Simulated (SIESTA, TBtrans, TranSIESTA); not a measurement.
# Green-function transport: 7 atomic layers of ZnSe(001), Se-terminated, between Pd(100) leads (relaxed at zero bias, lead layers held), part 3 of 4

A study of how the conductance of 7 atomic layers of ZnSe(001), Se-terminated, between Pd(100) leads (relaxed at zero bias, lead layers held) changes with the level of theory. The current runs along the third cell vector; the first and last atoms are layers of the leads.

SIESTA 5.4.2, TranSIESTA 5.4.2 and TBtrans 5.4.2; PBE, numerical atomic orbitals (DZP), PseudoDojo norm-conserving files converted to PSML; other levels are named step by step (the session's first sound run).

So far, conductance (G₀): step 5 (transmission at zero bias) 0.0647. Also open channels of the lead: step 5 3.16.

In doubt: a PseudoDojo file used here is known to give poor structures and forces (steps 6, 7, 8, 9, 12), which bears on pressures, cells, forces and phonons.

## Step 6: The junction at zero bias, case periodic cell

This step: PBE, numerical atomic orbitals (DZP), PseudoDojo norm-conserving files converted to PSML; periodic run of the junction (SIESTA 5.4.2).

Changed here: periodic cell. A periodic run needs no contour and no self-energies in its cycle; at zero bias it agrees with the open one where the leads screen well.

DEV.fdf reads:

```
SystemLabel DEV
NumberOfAtoms 33
NumberOfSpecies 3
%block ChemicalSpeciesLabel
  1 46 Pd
  2 34 Se
  3 30 Zn
%endblock ChemicalSpeciesLabel
LatticeConstant 1.0 Ang
%block LatticeVectors
  3.940000 0.000000 0.000000
  0.000000 3.940000 0.000000
  0.000000 0.000000 36.081240
%endblock LatticeVectors
AtomicCoordinatesFormat Ang
%block AtomicCoordinatesAndAtomicSpecies
  0.000000 0.000000 0.985000 1
  1.970000 1.970000 0.985000 1
  1.970000 0.000000 2.955000 1
  0.000000 1.970000 2.955000 1
  0.000000 0.000000 4.925000 1
  1.970000 1.970000 4.925000 1
  1.970000 0.000000 6.895000 1
  0.000000 1.970000 6.895000 1
  0.000000 -0.000000 8.885802 1
  1.970000 1.970000 8.825825 1
  1.970000 0.000000 10.746230 1
  0.000000 1.970000 10.919578 1
  -0.000000 0.000000 12.600355 2
  1.970000 -0.000000 14.114848 3
  1.970000 1.970000 15.588014 2
  0.000000 1.970000 17.055854 3
  0.000000 -0.000000 18.523420 2
  1.970000 -0.000000 19.997589 3
  1.970000 1.970000 21.510869 2
  1.970000 -0.000000 23.365780 1
  0.000000 1.970000 23.191637 1
  -0.000000 0.000000 25.286707 1
  1.970000 1.970000 25.225131 1
  1.970000 0.000000 27.214519 1
  0.000000 1.970000 27.223410 1
  0.000000 0.000000 29.186240 1
  1.970000 1.970000 29.186240 1
  1.970000 0.000000 31.156240 1
  0.000000 1.970000 31.156240 1
  0.000000 0.000000 33.126240 1
  1.970000 1.970000 33.126240 1
  1.970000 0.000000 35.096240 1
  0.000000 1.970000 35.096240 1
%endblock AtomicCoordinatesAndAtomicSpecies
XC.Functional GGA
XC.Authors PBE
PAO.BasisSize DZP
PAO.EnergyShift 0.01 Ry
PAO.SplitNorm 0.15
Mesh.Cutoff 300 Ry
ElectronicTemperature 300 K
Spin non-polarized
MaxSCFIterations 200
SCF.MustConverge true
SCF.DM.Tolerance 0.0001
SCF.H.Tolerance 0.001 eV
SCF.Mixer.Method Pulay
SCF.Mixer.Weight 0.05
SCF.Mixer.History 10
WriteMullikenPop 1
%block kgrid.MonkhorstPack
  8 0 0 0.0
  0 8 0 0.0
  0 0 2 0.0
%endblock kgrid.MonkhorstPack
%block TS.Elecs
  Left
  Right
%endblock TS.Elecs
%block TS.Elec.Left
  HS ELEC.TSHS
  DM-init bulk
  chemical-potential Left
  semi-inf-direction -A3
  electrode-position 1
  bulk true
  Eta 0.0001 eV
  Out-of-core true
  tbt.Out-of-core false
%endblock TS.Elec.Left
%block TS.Elec.Right
  HS ELEC.TSHS
  DM-init bulk
  chemical-potential Right
  semi-inf-direction +A3
  electrode-position end -1
  bulk true
  Eta 0.0001 eV
  Out-of-core true
  tbt.Out-of-core false
%endblock TS.Elec.Right
%block TS.ChemPots
  Left
  Right
%endblock TS.ChemPots
%block TS.ChemPot.Left
  mu V/2
  contour.eq
    begin
      C-Left
      T-Left
    end
%endblock TS.ChemPot.Left
%block TS.Contour.C-Left
  part circle
  from -150.0 eV + V/2 to -10 kT + V/2
  points 40
  method g-legendre
%endblock TS.Contour.C-Left
%block TS.Contour.T-Left
  part tail
  from prev to inf
  points 10
  method g-fermi
%endblock TS.Contour.T-Left
%block TS.ChemPot.Right
  mu -V/2
  contour.eq
    begin
      C-Right
      T-Right
    end
%endblock TS.ChemPot.Right
%block TS.Contour.C-Right
  part circle
  from -150.0 eV - V/2 to -10 kT - V/2
  points 40
  method g-legendre
%endblock TS.Contour.C-Right
%block TS.Contour.T-Right
  part tail
  from prev to inf
  points 10
  method g-fermi
%endblock TS.Contour.T-Right
TS.Elecs.Neglect.Principal true
TS.Contours.Eq.Pole 2.5 eV
%block TS.Contours.nEq
  neq
%endblock TS.Contours.nEq
%block TS.Contour.nEq.neq
  part line
  from -|V|/2 - 5 kT to |V|/2 + 5 kT
  delta 0.02 eV
  method mid-rule
%endblock TS.Contour.nEq.neq
Diag.ParallelOverK true
SaveElectrostaticPotential true
DM.UseSaveDM true
SolutionMethod diagon
TS.HS.Save true
```

On the command line:

```
$ OMP_NUM_THREADS=1 mpirun -n 4 siesta DEV.fdf > periodic.scf0.out
```

The log of the run:

```text
[...]
initatomlists: Number of atoms, orbitals, and projectors:     33   623   594
siesta: k-grid: Number of k-points = 77
Attempting to read DM from file... Failed...
InitMesh: MESH = 48 x 48 x 384 = 884736
[...]
iscf     Eharris(eV)        E_KS(eV)     FreeEng(eV)     dDmax    Ef(eV) dHmax(eV)
[...]
scf:   36  -126083.444255  -126083.444255  -126083.584381  0.000015 -4.565347  0.002841
   scf:   37  -126083.444255  -126083.444255  -126083.584381  0.000008 -4.565372  0.002374
   scf:   38  -126083.444263  -126083.444260  -126083.584382  0.000051 -4.565436  0.001006
   scf:   39  -126083.444262  -126083.444261  -126083.584382  0.000029 -4.565498  0.000855
[...]
SCF Convergence by DM+H criterion
max |DM_out - DM_in|         :     0.0000294609
max |H_out - H_in|      (eV) :     0.0008551303
SCF cycle converged after 39 iterations
siesta:         Total = -126083.444261
siesta:         Fermi =      -4.565498
Job completed
```

Run time: 14 min. Hardware: 4 MPI ranks of Arm Neoverse V1, shared host; peak memory 1.5 GiB.

Counted from each run's Fermi level, the end layer's on-site energies lie 0.0035 eV from those of the bulk electrode, a small step on average.

## Step 7: T(E) at 0 V, case periodic cell

This step: PBE, numerical atomic orbitals (DZP), PseudoDojo norm-conserving files converted to PSML; Hamiltonian of the periodic cell between leads' self-energies (TBtrans 5.4.2).

TBT.fdf reads:

```
TS.Voltage 0 eV
TBT.HS DEV.TSHS
%block TBT.k
  14 0 0 0.0
  0 14 0 0.0
  0 0 1 0.0
%endblock TBT.k
%block TBT.Contour.line
  from -0.62 eV to 0.62 eV
  delta 0.04 eV
  method mid-rule
%endblock TBT.Contour.line
TBT.T.Bulk true
TBT.DOS.Gf true
TBT.T.Eig 0
TBT.Elecs.Eta 0.0001 eV
%include DEV.fdf
```

On the command line:

```
$ OMP_NUM_THREADS=1 mpirun -n 4 tbtrans TBT.fdf > periodic.tbt0.out
```

The log of the run:

```text
[set-up: chosen lines alone; mixer, timer, moment and ruler lines and repeats of a warning are left out throughout]
                           *  WELCOME TO TBtrans  *
reinit: Reading from file TBT.fdf
reinit: System Label: DEV
tbt: Number of transport k-points = 100
tbt: Electronic temperature (reference)             =  300.0000 K
tbt: No applied bias
tbt:           >> Electrodes <<
tbt: >> Left
tbt:   Chemical shift                               =    0.000000 eV
tbt:   Electronic temperature                       =  300.000000 K
[...]
tbt:   Electronic temperature                       =  300.000000 K
tbt:   Electrode self-energy imaginary Eta          =  0.1000E-03 eV
ts:              >> TBtrans contour <<
 Left principal cell is perfect!
 Right principal cell is perfect!
Region (17): [A]-device
  [ 9 -- 25 ]
  [ 1 -- 8 ]
  [ 9 -- 14 ]
  [ 26 -- 33 ]
  [ 19 -- 25 ]
Region (3): [TRI] device region
tbt: [memory] sum of electrode and sparse: 13.676 MB
tbt: Estimated file size of DEV.TBT.nc: 7.413 MB
[...]
Currents (ensure entire Fermi function window):
Left -> Right, V [V] / I [A]:  0.00000     V /  0.00000     A
Left -> Right, V [V] / P [W]:  0.00000     V /  0.00000     W
```

It took 5.2 min on 4 MPI ranks; peak memory 0.23 GiB.

One spin. The transmission by energy, zero at the Fermi level:

energy (eV), transmission and a bar from the least value:
```
   -0.600     0.0394 #########
   -0.560     0.0415 #########
   -0.480     0.0396 #########
   -0.440     0.0438 ##########
   -0.360     0.0563 ################
   -0.320     0.0651 ####################
   -0.240     0.0727 #######################
   -0.200     0.0737 #######################
   -0.160     0.0754 ########################
   -0.080     0.0895 ##############################
   -0.040     0.0691 #####################
    0.000     0.0567 ################
    0.040     0.0639 ###################
    0.080     0.0631 ###################
    0.160     0.0641 ###################
    0.200     0.0427 ##########
    0.240     0.0471 ############
    0.320     0.0311 #####
    0.360     0.0232 ##
    0.440     0.0322 #####
    0.480     0.0208 #
    0.560     0.0194 
    0.600     0.0197
```

The conductance is 0.0644 G0, within 0.5 % of that of the case PBE, DZP. That is a thermal mean; T at the Fermi level itself gives 0.0567 G0, and T(E) is not smooth near it. Per area that is a resistance of 0.0311 Ω µm².

## Step 8: The junction at zero bias, case basis SZP, periodic cell

This step: PBE, numerical atomic orbitals (SZP), PseudoDojo norm-conserving files converted to PSML; periodic run of the junction (SIESTA 5.4.2).

Changed here: basis SZP, periodic cell. A smaller basis is cheaper as a rule and a larger one more complete; the conductance shows what that is worth. The electrode was run again at this level first.

Edit DEV.fdf of step 6 so:

```diff
@@ -52,3 +52,3 @@
 XC.Authors PBE
-PAO.BasisSize DZP
+PAO.BasisSize SZP
 PAO.EnergyShift 0.01 Ry
```

On the command line:

```
$ OMP_NUM_THREADS=1 mpirun -n 4 siesta DEV.fdf > szp.scf0.out
```

The log of the run:

```text
[...]
initatomlists: Number of atoms, orbitals, and projectors:     33   433   594
siesta: k-grid: Number of k-points = 77
Attempting to read DM from file... Failed...
InitMesh: MESH = 48 x 48 x 384 = 884736
[...]
iscf     Eharris(eV)        E_KS(eV)     FreeEng(eV)     dDmax    Ef(eV) dHmax(eV)
[...]
scf:   39  -126072.827490  -126072.827492  -126072.975194  0.000085 -4.812840  0.004457
   scf:   40  -126072.827490  -126072.827491  -126072.975194  0.000030 -4.812921  0.002092
   scf:   41  -126072.827490  -126072.827491  -126072.975194  0.000023 -4.812990  0.003350
   scf:   42  -126072.827493  -126072.827492  -126072.975194  0.000013 -4.812973  0.000941
[...]
SCF Convergence by DM+H criterion
max |DM_out - DM_in|         :     0.0000132634
max |H_out - H_in|      (eV) :     0.0009407849
SCF cycle converged after 42 iterations
siesta:         Total = -126072.827492
siesta:         Fermi =      -4.812973
Job completed
```

The job ended after 6.3 min (4 MPI ranks; peak memory 1.3 GiB).

Counted from each run's Fermi level, the end layer's on-site energies lie 5.6e-5 eV from those of the bulk electrode, a small step on average.

## Step 9: T(E) at 0 V, case basis SZP, periodic cell

This step: PBE, numerical atomic orbitals (SZP), PseudoDojo norm-conserving files converted to PSML; Hamiltonian of the periodic cell between leads' self-energies (TBtrans 5.4.2).

TBT.fdf is that of step 7.

On the command line:

```
$ OMP_NUM_THREADS=1 mpirun -n 4 tbtrans TBT.fdf > szp.tbt0.out
```

The log of the run:

```text
[set-up: chosen lines alone; mixer, timer, moment and ruler lines and repeats of a warning are left out throughout]
                           *  WELCOME TO TBtrans  *
reinit: Reading from file TBT.fdf
reinit: System Label: DEV
tbt: Number of transport k-points = 100
tbt: Electronic temperature (reference)             =  300.0000 K
tbt: No applied bias
tbt:           >> Electrodes <<
tbt: >> Left
tbt:   Chemical shift                               =    0.000000 eV
tbt:   Electronic temperature                       =  300.000000 K
[...]
tbt:   Electronic temperature                       =  300.000000 K
tbt:   Electrode self-energy imaginary Eta          =  0.1000E-03 eV
ts:              >> TBtrans contour <<
 Left principal cell is perfect!
 Right principal cell is perfect!
Region (17): [A]-device
  [ 9 -- 25 ]
  [ 1 -- 8 ]
  [ 9 -- 14 ]
  [ 26 -- 33 ]
  [ 19 -- 25 ]
Region (3): [TRI] device region
tbt: [memory] sum of electrode and sparse: 8.401 MB
tbt: Estimated file size of DEV.TBT.nc: 5.165 MB
[...]
Currents (ensure entire Fermi function window):
Left -> Right, V [V] / I [A]:  0.00000     V /  0.00000     A
Left -> Right, V [V] / P [W]:  0.00000     V /  0.00000     W
```

It took 1.8 min on 4 MPI ranks; peak memory 0.21 GiB.

One spin. Table of transmission by energy, zero at the Fermi level:

energy (eV), transmission and a bar from the least value:
```
   -0.600     0.0225 #########
   -0.560     0.0242 ##########
   -0.480     0.0222 #########
   -0.440     0.0241 ##########
   -0.360     0.0275 ############
   -0.320     0.0293 #############
   -0.280     0.0466 ########################
   -0.240     0.0327 ###############
   -0.200     0.0379 ###################
   -0.160     0.0385 ###################
   -0.120     0.0553 ##############################
   -0.080     0.0422 ######################
   -0.040     0.0499 ##########################
    0.000     0.0421 #####################
    0.040     0.0381 ###################
    0.080     0.0264 ###########
    0.120     0.0496 ##########################
    0.160     0.0276 ############
    0.200     0.0437 #######################
    0.240     0.0395 ####################
    0.320     0.0315 ###############
    0.360     0.0157 ####
    0.440     0.0211 ########
    0.480     0.0109 #
    0.560     0.0092 
    0.600     0.0090
```

The conductance is 0.0419 G0, 0.65 times that of the case PBE, DZP. Per area that is a resistance of 0.0478 Ω µm².

## Step 10: The junction at zero bias, case functional LDA, periodic cell

This step: LDA, numerical atomic orbitals (DZP), PseudoDojo norm-conserving files converted to PSML; periodic run of the junction (SIESTA 5.4.2).

Changed here: functional LDA, periodic cell. The functional moves the levels of the channel against the Fermi level. The electrode was run again at this level first.

Edit DEV.fdf of step 8 so:

```diff
@@ -50,5 +50,5 @@
 %endblock AtomicCoordinatesAndAtomicSpecies
-XC.Functional GGA
-XC.Authors PBE
-PAO.BasisSize SZP
+XC.Functional LDA
+XC.Authors PW92
+PAO.BasisSize DZP
 PAO.EnergyShift 0.01 Ry
```

On the command line:

```
$ OMP_NUM_THREADS=1 mpirun -n 4 siesta DEV.fdf > lda.scf0.out
```

The log of the run:

```text
[...]
initatomlists: Number of atoms, orbitals, and projectors:     33   623   594
siesta: k-grid: Number of k-points = 77
Attempting to read DM from file... Failed...
InitMesh: MESH = 48 x 48 x 384 = 884736
[...]
iscf     Eharris(eV)        E_KS(eV)     FreeEng(eV)     dDmax    Ef(eV) dHmax(eV)
[...]
scf:   37  -125692.570229  -125692.570224  -125692.713543  0.000030 -4.787038  0.003130
   scf:   38  -125692.570204  -125692.570214  -125692.713543  0.000055 -4.787174  0.001267
   scf:   39  -125692.570219  -125692.570216  -125692.713544  0.000029 -4.787216  0.001757
   scf:   40  -125692.570213  -125692.570215  -125692.713544  0.000013 -4.787233  0.000708
[...]
SCF Convergence by DM+H criterion
max |DM_out - DM_in|         :     0.0000134289
max |H_out - H_in|      (eV) :     0.0007076773
SCF cycle converged after 40 iterations
siesta:         Total = -125692.570215
siesta:         Fermi =      -4.787233
Job completed
```

Elapsed: 16 min, on 4 MPI ranks; peak memory 1.5 GiB.

Counted from each run's Fermi level, the end layer's on-site energies lie 0.0035 eV from those of the bulk electrode, a small step on average. The largest force on an atom between the electrode layers is 0.38 eV/Å.

## Step 11: T(E) at 0 V, case functional LDA, periodic cell

This step: LDA, numerical atomic orbitals (DZP), PseudoDojo norm-conserving files converted to PSML; Hamiltonian of the periodic cell between leads' self-energies (TBtrans 5.4.2).

TBT.fdf is that of step 9.

On the command line:

```
$ OMP_NUM_THREADS=1 mpirun -n 4 tbtrans TBT.fdf > lda.tbt0.out
```

The log of the run:

```text
[set-up: chosen lines alone; mixer, timer, moment and ruler lines and repeats of a warning are left out throughout]
                           *  WELCOME TO TBtrans  *
reinit: Reading from file TBT.fdf
reinit: System Label: DEV
tbt: Number of transport k-points = 100
tbt: Electronic temperature (reference)             =  300.0000 K
tbt: No applied bias
tbt:           >> Electrodes <<
tbt: >> Left
tbt:   Chemical shift                               =    0.000000 eV
tbt:   Electronic temperature                       =  300.000000 K
[...]
tbt:   Electronic temperature                       =  300.000000 K
tbt:   Electrode self-energy imaginary Eta          =  0.1000E-03 eV
ts:              >> TBtrans contour <<
 Left principal cell is perfect!
 Right principal cell is perfect!
Region (17): [A]-device
  [ 9 -- 25 ]
  [ 1 -- 8 ]
  [ 9 -- 14 ]
  [ 26 -- 33 ]
  [ 19 -- 25 ]
Region (3): [TRI] device region
tbt: [memory] sum of electrode and sparse: 13.070 MB
tbt: Estimated file size of DEV.TBT.nc: 7.413 MB
[...]
Currents (ensure entire Fermi function window):
Left -> Right, V [V] / I [A]:  0.00000     V /  0.00000     A
Left -> Right, V [V] / P [W]:  0.00000     V /  0.00000     W
```

It took 5.5 min on 4 MPI ranks; peak memory 0.23 GiB.

One spin. Transmission against energy, zero at the Fermi level:

| energy (eV) | transmission |
| --- | --- |
| -0.600 | 0.0466 |
| -0.560 | 0.0501 |
| -0.520 | 0.0471 |
| -0.480 | 0.0470 |
| -0.440 | 0.0533 |
| -0.400 | 0.0643 |
| -0.360 | 0.0697 |
| -0.320 | 0.0818 |
| -0.280 | 0.0864 |
| -0.240 | 0.0953 |
| -0.200 | 0.0903 |
| -0.160 | 0.0915 |
| -0.120 | 0.0953 |
| -0.080 | 0.109 |
| -0.040 | 0.0784 |
| 0.000 | 0.0702 |
| 0.040 | 0.0781 |
| 0.080 | 0.0758 |
| 0.120 | 0.0680 |
| 0.160 | 0.0752 |
| 0.200 | 0.0451 |
| 0.240 | 0.0544 |
| 0.280 | 0.0258 |
| 0.320 | 0.0240 |
| 0.360 | 0.0312 |
| 0.400 | 0.0254 |
| 0.440 | 0.0407 |
| 0.480 | 0.0278 |
| 0.520 | 0.0260 |
| 0.560 | 0.0261 |
| 0.600 | 0.0268 |

The conductance is 0.0774 G0, 20 % over that of the case PBE, DZP. That is a thermal mean; T at the Fermi level itself gives 0.0702 G0, and T(E) is not smooth near it. Per area that is a resistance of 0.0259 Ω µm².

## Step 12: The junction at zero bias

This step: PBE, numerical atomic orbitals (DZP), PseudoDojo norm-conserving files converted to PSML; periodic run of the junction (SIESTA 5.4.2).

 The transverse mesh named in this case acts in the transmission step alone.

Edit DEV.fdf of step 10 so:

```diff
@@ -50,4 +50,4 @@
 %endblock AtomicCoordinatesAndAtomicSpecies
-XC.Functional LDA
-XC.Authors PW92
+XC.Functional GGA
+XC.Authors PBE
 PAO.BasisSize DZP
```

On the command line:

```
$ OMP_NUM_THREADS=1 mpirun -n 4 siesta DEV.fdf > dense.scf0.out
```

The log of the run:

```text
[...]
initatomlists: Number of atoms, orbitals, and projectors:     33   623   594
siesta: k-grid: Number of k-points = 77
Attempting to read DM from file... Failed...
InitMesh: MESH = 48 x 48 x 384 = 884736
[...]
iscf     Eharris(eV)        E_KS(eV)     FreeEng(eV)     dDmax    Ef(eV) dHmax(eV)
[...]
scf:   36  -126083.444255  -126083.444255  -126083.584381  0.000015 -4.565347  0.002841
   scf:   37  -126083.444255  -126083.444255  -126083.584381  0.000008 -4.565372  0.002374
   scf:   38  -126083.444263  -126083.444260  -126083.584382  0.000051 -4.565436  0.001006
   scf:   39  -126083.444262  -126083.444261  -126083.584382  0.000029 -4.565498  0.000855
[...]
SCF Convergence by DM+H criterion
max |DM_out - DM_in|         :     0.0000294609
max |H_out - H_in|      (eV) :     0.0008551303
SCF cycle converged after 39 iterations
siesta:         Total = -126083.444261
siesta:         Fermi =      -4.565498
Job completed
```

The job ended after 15 min (4 MPI ranks; peak memory 1.5 GiB).

Counted from each run's Fermi level, the end layer's on-site energies lie 0.0035 eV from those of the bulk electrode, a small step on average.

(Part 3 of 4 ends here.)

[Logs are printed without paths, hosts, clocks, repeated set-up lines and the standing remarks that a program may print on its own settings, such as how far it seeks lower states.]

[Hosts, paths, dates, database ids (printed as entryN), source tags and the programs' standing remarks are cut or masked in the printed files.]

[The hand estimate by Mott's formula is printed only where it lies within 25 % of the full integral.]
